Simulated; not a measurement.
# Electroresistance of NbB2/GaN/NbC, part 5 of 6

Aim: does the conductance of NbB2/GaN/NbC change when the barrier's polarity is reversed? The lower electrode is NbB2 AlB2(0001), the upper one NbC rock salt(111); the barrier is GaN zinc blende(111) (whole bilayers). In the first transport cell, after relaxation, the nearest pair of electrode and barrier is Nb–N at 2.09 Å, along the normal, at the lower face and Nb–Ga at 3.07 Å, at a slant, at the upper one. All share a net of side 3.11 Å, which strains the lower electrode by +0.0 %, the upper one by -2.3 % and the barrier by -3.3 %, against typed lattice constants near PBE's. The first steps treat the bulk electrodes alone.

PBE DFT, plane waves, PAW files (the session's first sound run).

So far, transmission at the Fermi level (a spin, zone mean): step 5 (T(E) of the junction, polarity N face on the lower electrode, gap between the …) 0.00139; step 6 (conductance on a fine mesh, polarity N face on the lower electrode, gap between …) 0.00183. Also channels of the lower lead: step 5 1.41; step 6 1.35.

### 8. T(E) of the junction, polarity Ga face on the lower electrode, gap between the electrodes 13.19 Å

This step: PBE DFT, plane waves, PAW files; ballistic transmission by layer matching between semi-infinite leads.

System of this step: NbB2/GaN/NbC. The cell holds 45 atoms: 16 Nb, 14 B, 4 Ga, 4 N and 7 C. Its edges and angles: a = 3.110 Å, b = 3.110 Å, c = 68.531 Å, α = 90.0°, β = 90.0°, γ = 120.0°. Regions: left electrode, 22 atoms (8 Nb and 14 B); barrier, 8 atoms (4 Ga and 4 N); right electrode, 15 atoms (8 Nb and 7 C). Vacuum lies along c.

A wide window again for the changed junction, to set beside the first polarity.

Contents of input.yaml:

```yaml
crystal:
  lattice:
    - [3.11, 0.0, 0.0]
    - [-1.555, 2.6933390058, 0.0]
    - [0.0, 0.0, 68.5308553215]
  atoms:
    - { symbol: Nb, position: [0.0, 0.0, 0.1021437711] }
    - { symbol: B, position: [0.33333333, 0.66666667, 0.1264380379] }
    - { symbol: B, position: [0.66666667, 0.33333333, 0.1264380379] }
    - { symbol: Nb, position: [0.0, 0.0, 0.1507323048] }
    - { symbol: B, position: [0.33333333, 0.66666667, 0.1750265716] }
    - { symbol: B, position: [0.66666667, 0.33333333, 0.1750265716] }
    - { symbol: Nb, position: [0.0, 0.0, 0.1993208385] }
    - { symbol: B, position: [0.33333333, 0.66666667, 0.2236151053] }
    - { symbol: B, position: [0.66666667, 0.33333333, 0.2236151053] }
    - { symbol: Nb, position: [0.0, 0.0, 0.2479093721] }
    - { symbol: B, position: [0.33333333, 0.66666667, 0.272203639] }
    - { symbol: B, position: [0.66666667, 0.33333333, 0.272203639] }
    - { symbol: Nb, position: [0.0, 0.0, 0.2964979058] }
    - { symbol: B, position: [0.33333333, 0.66666667, 0.3207921727] }
    - { symbol: B, position: [0.66666667, 0.33333333, 0.3207921727] }
    - { symbol: Nb, position: [0.0, 0.0, 0.3450864395] }
    - { symbol: B, position: [0.33333333, 0.66666667, 0.3693807063] }
    - { symbol: B, position: [0.66666667, 0.33333333, 0.3693807063] }
    - { symbol: Nb, position: [0.0, 0.0, 0.3936749732] }
    - { symbol: B, position: [0.33333333, 0.66666667, 0.41796924] }
    - { symbol: B, position: [0.66666667, 0.33333333, 0.41796924] }
    - { symbol: Nb, position: [0.0, 0.0, 0.440384758] }
    - { symbol: Ga, position: [0.33333333, 0.66666667, 0.4739081282] }
    - { symbol: "N", position: [0.0, 0.0, 0.4850529484] }
    - { symbol: Ga, position: [0.0, 0.0, 0.5135748782] }
    - { symbol: "N", position: [0.66666667, 0.33333333, 0.5238738697] }
    - { symbol: Ga, position: [0.66666667, 0.33333333, 0.552473529] }
    - { symbol: "N", position: [0.33333333, 0.66666667, 0.5627490672] }
    - { symbol: Ga, position: [0.33333333, 0.66666667, 0.5914192015] }
    - { symbol: "N", position: [0.0, 0.0, 0.6018206834] }
    - { symbol: Nb, position: [0.0, 0.0, 0.63280153] }
    - { symbol: C, position: [0.33333333, 0.66666667, 0.648801907] }
    - { symbol: Nb, position: [0.66666667, 0.33333333, 0.6679599318] }
    - { symbol: C, position: [0.0, 0.0, 0.6871179565] }
    - { symbol: Nb, position: [0.33333333, 0.66666667, 0.7062759813] }
    - { symbol: C, position: [0.66666667, 0.33333333, 0.725434006] }
    - { symbol: Nb, position: [0.0, 0.0, 0.7445920308] }
    - { symbol: C, position: [0.33333333, 0.66666667, 0.7637500556] }
    - { symbol: Nb, position: [0.66666667, 0.33333333, 0.7829080803] }
    - { symbol: C, position: [0.0, 0.0, 0.8020661051] }
    - { symbol: Nb, position: [0.33333333, 0.66666667, 0.8212241298] }
    - { symbol: C, position: [0.66666667, 0.33333333, 0.8403821546] }
    - { symbol: Nb, position: [0.0, 0.0, 0.8595401794] }
    - { symbol: C, position: [0.33333333, 0.66666667, 0.8786982041] }
    - { symbol: Nb, position: [0.66666667, 0.33333333, 0.8978562289] }
kpoints:
  mp_grid: { grid: [12, 12, 1] }
scf:
  occupations: { method: fermi_dirac, width: 0.1 }
  max_iter: 150
hamiltonian:
  xc: pbe
output:
  transmission:
    kmesh: [12, 12]
    e_range: [-4, 2]
    de: 0.1
    leads: [[9, 12], [37, 39]]
  dos: { projected: true, e_range: [-6, 5], de: 0.05 }
  write_potential: true
  write_density: true
  volumetric_format: npy
```

Started as:

```bash
> dft run input.yaml --threads 4 --pin off --max-ram 12288MiB --backend cpu --events-out ev --progress --plain --runs-dir out
```

Numbers of over 12 decimals in the logs are rounded to 6 here.

Output:

```text
[...]
Crystal: 45 atoms, lattice volume = 574.034 Å³
Basis set: ecut = 420 eV, 11149 PW (Γ)
Bands: 220, of which v1, the nominal top of the filled ones, is band 175 counted from 1 (174 counted from 0)
Symmetry: 6 space group operations
[...]
k-points: 19 of 144 (time reversal used)
[...]
SCF iter   1: F=—  HF=-93468.304665 eV  |F-HF|=—  |Δ(HF+E_count)|=         —  Δρ=1.04e-2  dr2=1.97e2  ethr=1.77e-3  ⟨swp⟩=7.6  Hψ=18991  notcnv=0  defer=23
[...]
SCF iter  10: F=-93467.820083 eV  HF=-93467.820083 eV  |F-HF|=4.38e-8  |Δ(HF+E_count)|=   7.52e-9  Δρ=1.62e-6  dr2=5.34e-8  ethr=2.86e-11  ⟨swp⟩=14.9  Hψ=15821  notcnv=0
SCF 1 converged in 10 iterations: F = -93467.820083 eV  dr2 = 5.34e-8
[...]
transmission: 121 of 1178 steps passed
transmission: 237 of 1178 steps passed
[...]
transmission: 1178 of 1178 steps passed
[...]
SCF converged after 10 iterations
Free energy (F): -93467.820083 eV
[...]
Internal energy: -93467.300091 eV  (E = F + TS)
E sigma→0 (E₀):  -93467.560087 eV
Entropy (-TS):   -0.519992 eV (-11.555 meV/atom)
Fermi energy:    13.480220 eV
[...]
--- Band table (eV; the first three rows and the last of 19) ---
  k-point 0: bands = [... 171 lower, 12.4957, 12.7888, 12.8366, 12.8366, 12.9745, 12.9745, 13.0209, 13.0209, ... 41 higher]
  k-point 1: bands = [... 171 lower, 12.6328, 12.6972, 12.7673, 12.9138, 12.9374, 12.9706, 13.1280, 13.1392, ... 41 higher]
  k-point 2: bands = [... 171 lower, 12.8743, 12.9306, 12.9906, 13.0491, 13.1868, 13.2290, 13.3445, 13.3555, ... 41 higher]
  k-point 18: bands = [... 171 lower, 13.7082, 13.7205, 14.2299, 14.2684, 14.3855, 14.4413, 14.4926, 14.5752, ... 41 higher]
--- Transmission ---
  basis      : 73 plane waves across, 62 finite elements along
  points     : 19, standing for a mesh of 12 x 12
[...]
crystal 0  : B2Nb1, at the sites [9, 12], period 3.3298 Å, over 23.31 Å; its Hamiltonian steps by up to 22.3 meV
[...]
channels       : 1.409722e0 a spin
[...]
slowest decay  : 0.0340 /Å at (0.3333, 0.3333)
  crystal 1  : C1Nb1, at the sites [37, 39], period 2.6258 Å, over 18.38 Å; its Hamiltonian steps by up to 33.0 meV: too much for a lead, lay more layers or, if its atoms are ordered, name the step of that order
[...]
channels       : 1.250000e0 a spin
[...]
slowest decay  : 0.3572 /Å at (0.3333, 0.3333)
  junction   : crystal 0 to crystal 1, 20.58 to 51.15 Å
    transmission   : 1.432036e-3 a spin
[...]
```

Wall time 1.7 min (4 threads of Intel Xeon 6975P-C (Granite Rapids), shared host); peak memory 4.4 GiB.

Numbers from this step:

* free energy: -93467.8201 eV
* Fermi energy: 13.48 eV
* transmission at the Fermi level (a spin, zone mean): 0.001432
* channels of the lower lead: 1.410
* channels of the upper lead: 1.25
* potential step in the lower lead: 22.3 meV
* potential step in the upper lead: 33 meV

One spin. The transmission, zone mean by energy, zero at the Fermi level:

```tsv
energy (eV)	transmission, zone mean
-4.00	0.0641
-3.80	0.140
-3.70	0.189
-3.50	0.0572
-3.40	0.0934
-3.20	0.00747
-3.10	0.0289
-3.00	0.00890
-2.90	0.00477
-2.70	0.00130
-2.50	5.3e-4
-2.40	0.0107
-2.20	3.9e-4
-2.10	2.8e-4
-1.90	6.8e-4
-1.70	1.6e-5
-1.60	1.1e-4
-1.40	8.2e-7
-1.20	5.1e-4
-1.10	0.00248
-0.90	7.3e-4
-0.80	0.00691
-0.60	0.00173
-0.40	6.7e-4
-0.30	0.00126
-0.10	0.00256
0.00	0.00143
0.10	0.00145
0.20	8.8e-4
0.40	0.00235
0.50	0.00524
0.70	0.00148
0.90	0.00100
1.00	7.4e-4
1.20	5.1e-4
1.40	3.8e-4
1.50	6.4e-4
1.70	8.9e-4
1.80	0.00196
2.00	8.5e-4
```

One spin. Table of open channels, zone mean by energy, zero at the Fermi level:

```tsv
energy (eV)	lower lead	upper lead
-4.00	0.938	1.81
-3.80	0.896	1.46
-3.70	0.910	1.46
-3.50	0.868	1.29
-3.40	0.972	1.21
-3.20	0.889	1.08
-3.00	0.688	1
-2.90	0.688	0.875
-2.70	0.646	0.833
-2.50	0.646	0.583
-2.40	0.521	0.583
-2.20	0.354	0.5
-2.10	0.229	0.5
-1.90	0.215	0.333
-1.70	0.271	0.292
-1.60	0.354	0.451
-1.40	0.312	0.556
-1.20	0.771	0.604
-1.10	0.785	0.604
-0.90	0.743	0.938
-0.80	0.743	0.938
-0.60	1.03	0.965
-0.40	1.08	0.972
-0.30	1.20	0.972
-0.10	1.33	1.25
0.00	1.41	1.25
0.10	1.35	1.25
0.20	1.40	1.29
0.40	1.71	1.39
0.50	1.88	1.35
0.70	2.08	1.43
0.90	2.08	1.72
1.00	1.95	1.81
1.20	2.22	1.81
1.40	1.99	1.51
1.50	1.95	1.51
1.70	1.60	1.97
1.80	1.81	1.97
2.00	1.76	2.18
```

Transmission over k1 and k2. At 0.0000 eV from the Fermi level; zeros and values more than six decades under the largest are shown at that floor.

log10 of the mean of each cell; the least values stand at a floor. Values, 12 rows by 12 columns:
```
-4.9 -7.9 -2.1 -3.5 -3.5 -2.1 -7.9 -4.9 -4.1 -4.1 -4.1 -4.1
-2.8 -2.1 -7.9 -2.9 -3.8 -2.9 -7.9 -2.1 -2.8 -4.1 -7.9 -4.1
-3.6 -3.5 -2.9 -7.9 -3.4 -3.4 -7.9 -2.9 -3.5 -3.6 -4.1 -4.1
-2.8 -3.5 -3.8 -3.4 -1.9 -3.9 -1.9 -3.4 -3.8 -3.5 -2.8 -4.1
-4.9 -2.1 -2.9 -3.4 -3.9 -4.3 -4.3 -3.9 -3.4 -2.9 -2.1 -4.9
-7.9 -7.9 -7.9 -7.9 -1.9 -4.3 -5.2 -4.3 -1.9 -7.9 -7.9 -7.9
-4.9 -4.9 -2.1 -2.9 -3.4 -3.9 -4.3 -4.3 -3.9 -3.4 -2.9 -2.1
-2.8 -4.1 -2.8 -3.5 -3.8 -3.4 -1.9 -3.9 -1.9 -3.4 -3.8 -3.5
-3.6 -4.1 -4.1 -3.6 -3.5 -2.9 -7.9 -3.4 -3.4 -7.9 -2.9 -3.5
-2.8 -4.1 -7.9 -4.1 -2.8 -2.1 -7.9 -2.9 -3.8 -2.9 -7.9 -2.1
-4.9 -4.1 -4.1 -4.1 -4.1 -4.9 -7.9 -2.1 -3.5 -3.5 -2.1 -7.9
-7.9 -4.9 -2.8 -3.6 -2.8 -4.9 -7.9 -4.9 -2.8 -3.6 -2.8 -4.9
```
Columns: k1 (b1) from -0.5 to 0.417; rows upwards: k2 (b2) from -0.5 to 0.417.

Open channels of the lower lead over k1 and k2. At 0.0000 eV from the Fermi level.

Values, 12 rows by 12 columns:
```
1.00 0.00 1.00 2.00 2.00 1.00 0.00 1.00 1.00 1.00 1.00 1.00
1.00 1.00 0.00 2.00 1.00 2.00 0.00 1.00 1.00 1.00 0.00 1.00
2.00 2.00 2.00 2.00 2.00 2.00 2.00 2.00 2.00 2.00 1.00 1.00
1.00 2.00 1.00 2.00 3.00 1.00 3.00 2.00 1.00 2.00 1.00 1.00
1.00 1.00 2.00 2.00 1.00 3.00 3.00 1.00 2.00 2.00 1.00 1.00
0.00 0.00 0.00 2.00 3.00 3.00 5.00 3.00 3.00 2.00 0.00 0.00
1.00 1.00 1.00 2.00 2.00 1.00 3.00 3.00 1.00 2.00 2.00 1.00
1.00 1.00 1.00 2.00 1.00 2.00 3.00 1.00 3.00 2.00 1.00 2.00
2.00 1.00 1.00 2.00 2.00 2.00 2.00 2.00 2.00 2.00 2.00 2.00
1.00 1.00 0.00 1.00 1.00 1.00 0.00 2.00 1.00 2.00 0.00 1.00
1.00 1.00 1.00 1.00 1.00 1.00 0.00 1.00 2.00 2.00 1.00 0.00
0.00 1.00 1.00 2.00 1.00 1.00 0.00 1.00 1.00 2.00 1.00 1.00
```
Columns: k1 (b1) from -0.5 to 0.417; rows upwards: k2 (b2) from -0.5 to 0.417.

Open channels of the upper lead over k1 and k2. At 0.0000 eV from the Fermi level.

Ten even steps from '0' (0.00) to '9' (3.00):
```
333663333333
333333333303
663333336633
363366633633
333366663333
333366966333
333336666333
333633666336
633663333336
330333333333
333333336633
333633333633
```
Columns: k1 (b1) from -0.5 to 0.417; rows upwards: k2 (b2) from -0.5 to 0.417.

Projected DOS an atom over height of the atomic layer and energy from the Fermi level. Layers: Nb B2 Nb B2 Nb B2 Nb B2 Nb B2 Nb B2 Nb B2 Nb Ga N Ga N Ga N Ga N Nb C Nb C Nb C Nb C Nb C Nb C Nb C Nb; projections on atoms miss part of the total, and the computed bands can run out at the top of the range; a column is the mean of 3 neighbouring layers, the last of those left over.

Ten even steps from '_' (0.00 states/eV) to '@' (1.72 states/eV), each cell a mean:
```
__________________________
______________..__________
::........__..::::........
--..--..--....::==%%**##++
++--++--++____::====::++==
==--**--==____::==++--**++
++::==::==____..::==--++##
**::==::==____....==::----
==::==::==____....--::--::
==::--::--____::..::::::--
==..::..::____::..::....**
==..::....____..........==
::__..__..____..........--
________--::..............
::__..__::::--..__________
::......::::==--..........
::..::..--::==--::::::::--
----==--==::==--==------**
--====----::--==@@@@@@@@**
--==++==--::::--********==
::::::::::::::----------::
::::::::::____..::::::::..
```
Columns: height of the atomic layer (Å) from 8.66 to 60.9 (not evenly spaced); rows upwards: energy from the Fermi level (eV) from -6 to 5.

At the Fermi level the transmission is 0.0014, as a zone mean for one spin on this coarse mesh. At the Fermi level the layers of this cell's barrier hold from 0.012 to 0.12 states an eV and atom. In the worse lead the potential repeats within 33 meV, which the program flags as too much for a lead, so G carries that doubt.

### 9. Conductance on a fine mesh, polarity Ga face on the lower electrode, gap between the electrodes 13.19 Å

The conductance of the changed junction, on the mesh and energies of the first conductance run.

Edit input.yaml of step 8 so:

```diff
@@ -60,9 +60,5 @@
   transmission:
-    kmesh: [12, 12]
-    e_range: [-4, 2]
-    de: 0.1
+    kmesh: [30, 30]
+    e_range: [-0.26, 0.27]
+    de: 0.0375
     leads: [[9, 12], [37, 39]]
-  dos: { projected: true, e_range: [-6, 5], de: 0.05 }
-  write_potential: true
-  write_density: true
-  volumetric_format: npy
```

Output:

```text
[...]
Crystal: 45 atoms, lattice volume = 574.034 Å³
Basis set: ecut = 420 eV, 11149 PW (Γ)
Bands: 220, of which v1, the nominal top of the filled ones, is band 175 counted from 1 (174 counted from 0)
Symmetry: 6 space group operations
[...]
k-points: 19 of 144 (time reversal used)
[...]
SCF iter   1: F=—  HF=-93468.304665 eV  |F-HF|=—  |Δ(HF+E_count)|=         —  Δρ=1.04e-2  dr2=1.97e2  ethr=1.77e-3  ⟨swp⟩=7.6  Hψ=18991  notcnv=0  defer=23
[...]
SCF iter  10: F=-93467.820083 eV  HF=-93467.820083 eV  |F-HF|=4.38e-8  |Δ(HF+E_count)|=   7.52e-9  Δρ=1.62e-6  dr2=5.34e-8  ethr=2.86e-11  ⟨swp⟩=14.9  Hψ=15821  notcnv=0
SCF 1 converged in 10 iterations: F = -93467.820083 eV  dr2 = 5.34e-8
[...]
transmission: 513 of 5096 steps passed
transmission: 1021 of 5096 steps passed
[...]
transmission: 5096 of 5096 steps passed
SCF converged after 10 iterations
Free energy (F): -93467.820083 eV
[...]
Internal energy: -93467.300091 eV  (E = F + TS)
E sigma→0 (E₀):  -93467.560087 eV
Entropy (-TS):   -0.519992 eV (-11.555 meV/atom)
Fermi energy:    13.480220 eV
[...]
--- Band table (eV; the first three rows and the last of 19) ---
  k-point 0: bands = [... 171 lower, 12.4957, 12.7888, 12.8366, 12.8366, 12.9745, 12.9745, 13.0209, 13.0209, ... 41 higher]
  k-point 1: bands = [... 171 lower, 12.6328, 12.6972, 12.7673, 12.9138, 12.9374, 12.9706, 13.1280, 13.1392, ... 41 higher]
  k-point 2: bands = [... 171 lower, 12.8743, 12.9306, 12.9906, 13.0491, 13.1868, 13.2290, 13.3445, 13.3555, ... 41 higher]
  k-point 18: bands = [... 171 lower, 13.7082, 13.7205, 14.2299, 14.2684, 14.3855, 14.4413, 14.4926, 14.5752, ... 41 higher]
--- Transmission ---
  basis      : 73 plane waves across, 56 finite elements along
  points     : 91, standing for a mesh of 30 x 30
[...]
filled         : 4.6 meV under the level at which it is neutral
    channels       : 1.345556e0 a spin
[...]
slowest decay  : 0.0308 /Å at (0.3333, 0.3333)
[...]
filled         : 16.8 meV over the level at which it is neutral
    channels       : 1.206667e0 a spin
[...]
slowest decay  : 0.2233 /Å at (0.3333, 0.3000)
  junction   : crystal 0 to crystal 1, 20.58 to 51.15 Å
    transmission   : 1.380273e-3 a spin
[...]
resistance     : 5.5457e-1 Ω µm² beyond half of each lead's own
```

Wall time 2.5 min (4 threads); peak memory 3.7 GiB; 8.9 min of CPU time.

Numbers from this step:

```yaml
transmission_at_the_fermi_level_a_spin_zone_mean: 0.001380
channels_of_the_lower_lead: 1.346
channels_of_the_upper_lead: 1.207
junction_conductance: 1.80e12 S/m²
error_estimates_by_source_in_the_log_s_order: 4, 0.2, 33.9, 94.6, 1.5 %
resistance_area_product_beyond_the_leads: 0.5546 Ω um²
```

One spin. Transmission, zone mean against energy, zero at the Fermi level:

```tsv
energy (eV)	transmission, zone mean
-0.260	0.00289
-0.223	9.4e-4
-0.185	5.8e-4
-0.147	9.2e-4
-0.110	0.00323
-0.072	0.00134
-0.035	0.00153
0.003	0.00138
0.040	0.00190
0.077	0.00136
0.115	0.00217
0.152	0.00270
0.190	0.00159
0.228	0.00172
0.265	0.00134
```

One spin. The open channels, zone mean by energy, zero at the Fermi level:

```tsv
energy (eV)	lower lead	upper lead
-0.260	1.14	1.10
-0.223	1.19	1.11
-0.185	1.20	1.13
-0.147	1.31	1.14
-0.110	1.31	1.14
-0.072	1.31	1.14
-0.035	1.33	1.2
0.003	1.35	1.21
0.040	1.35	1.21
0.077	1.36	1.23
0.115	1.42	1.25
0.152	1.47	1.26
0.190	1.46	1.27
0.228	1.50	1.27
0.265	1.60	1.28
```

[end of part 5 of 6]

[Logs are printed without paths, hosts, clocks, repeated set-up lines and the standing remarks that a program may print on its own settings, such as how far it seeks lower states.]

[Hosts, paths, dates, database ids (printed as entryN), source tags and the programs' standing remarks are cut or masked in the printed files.]
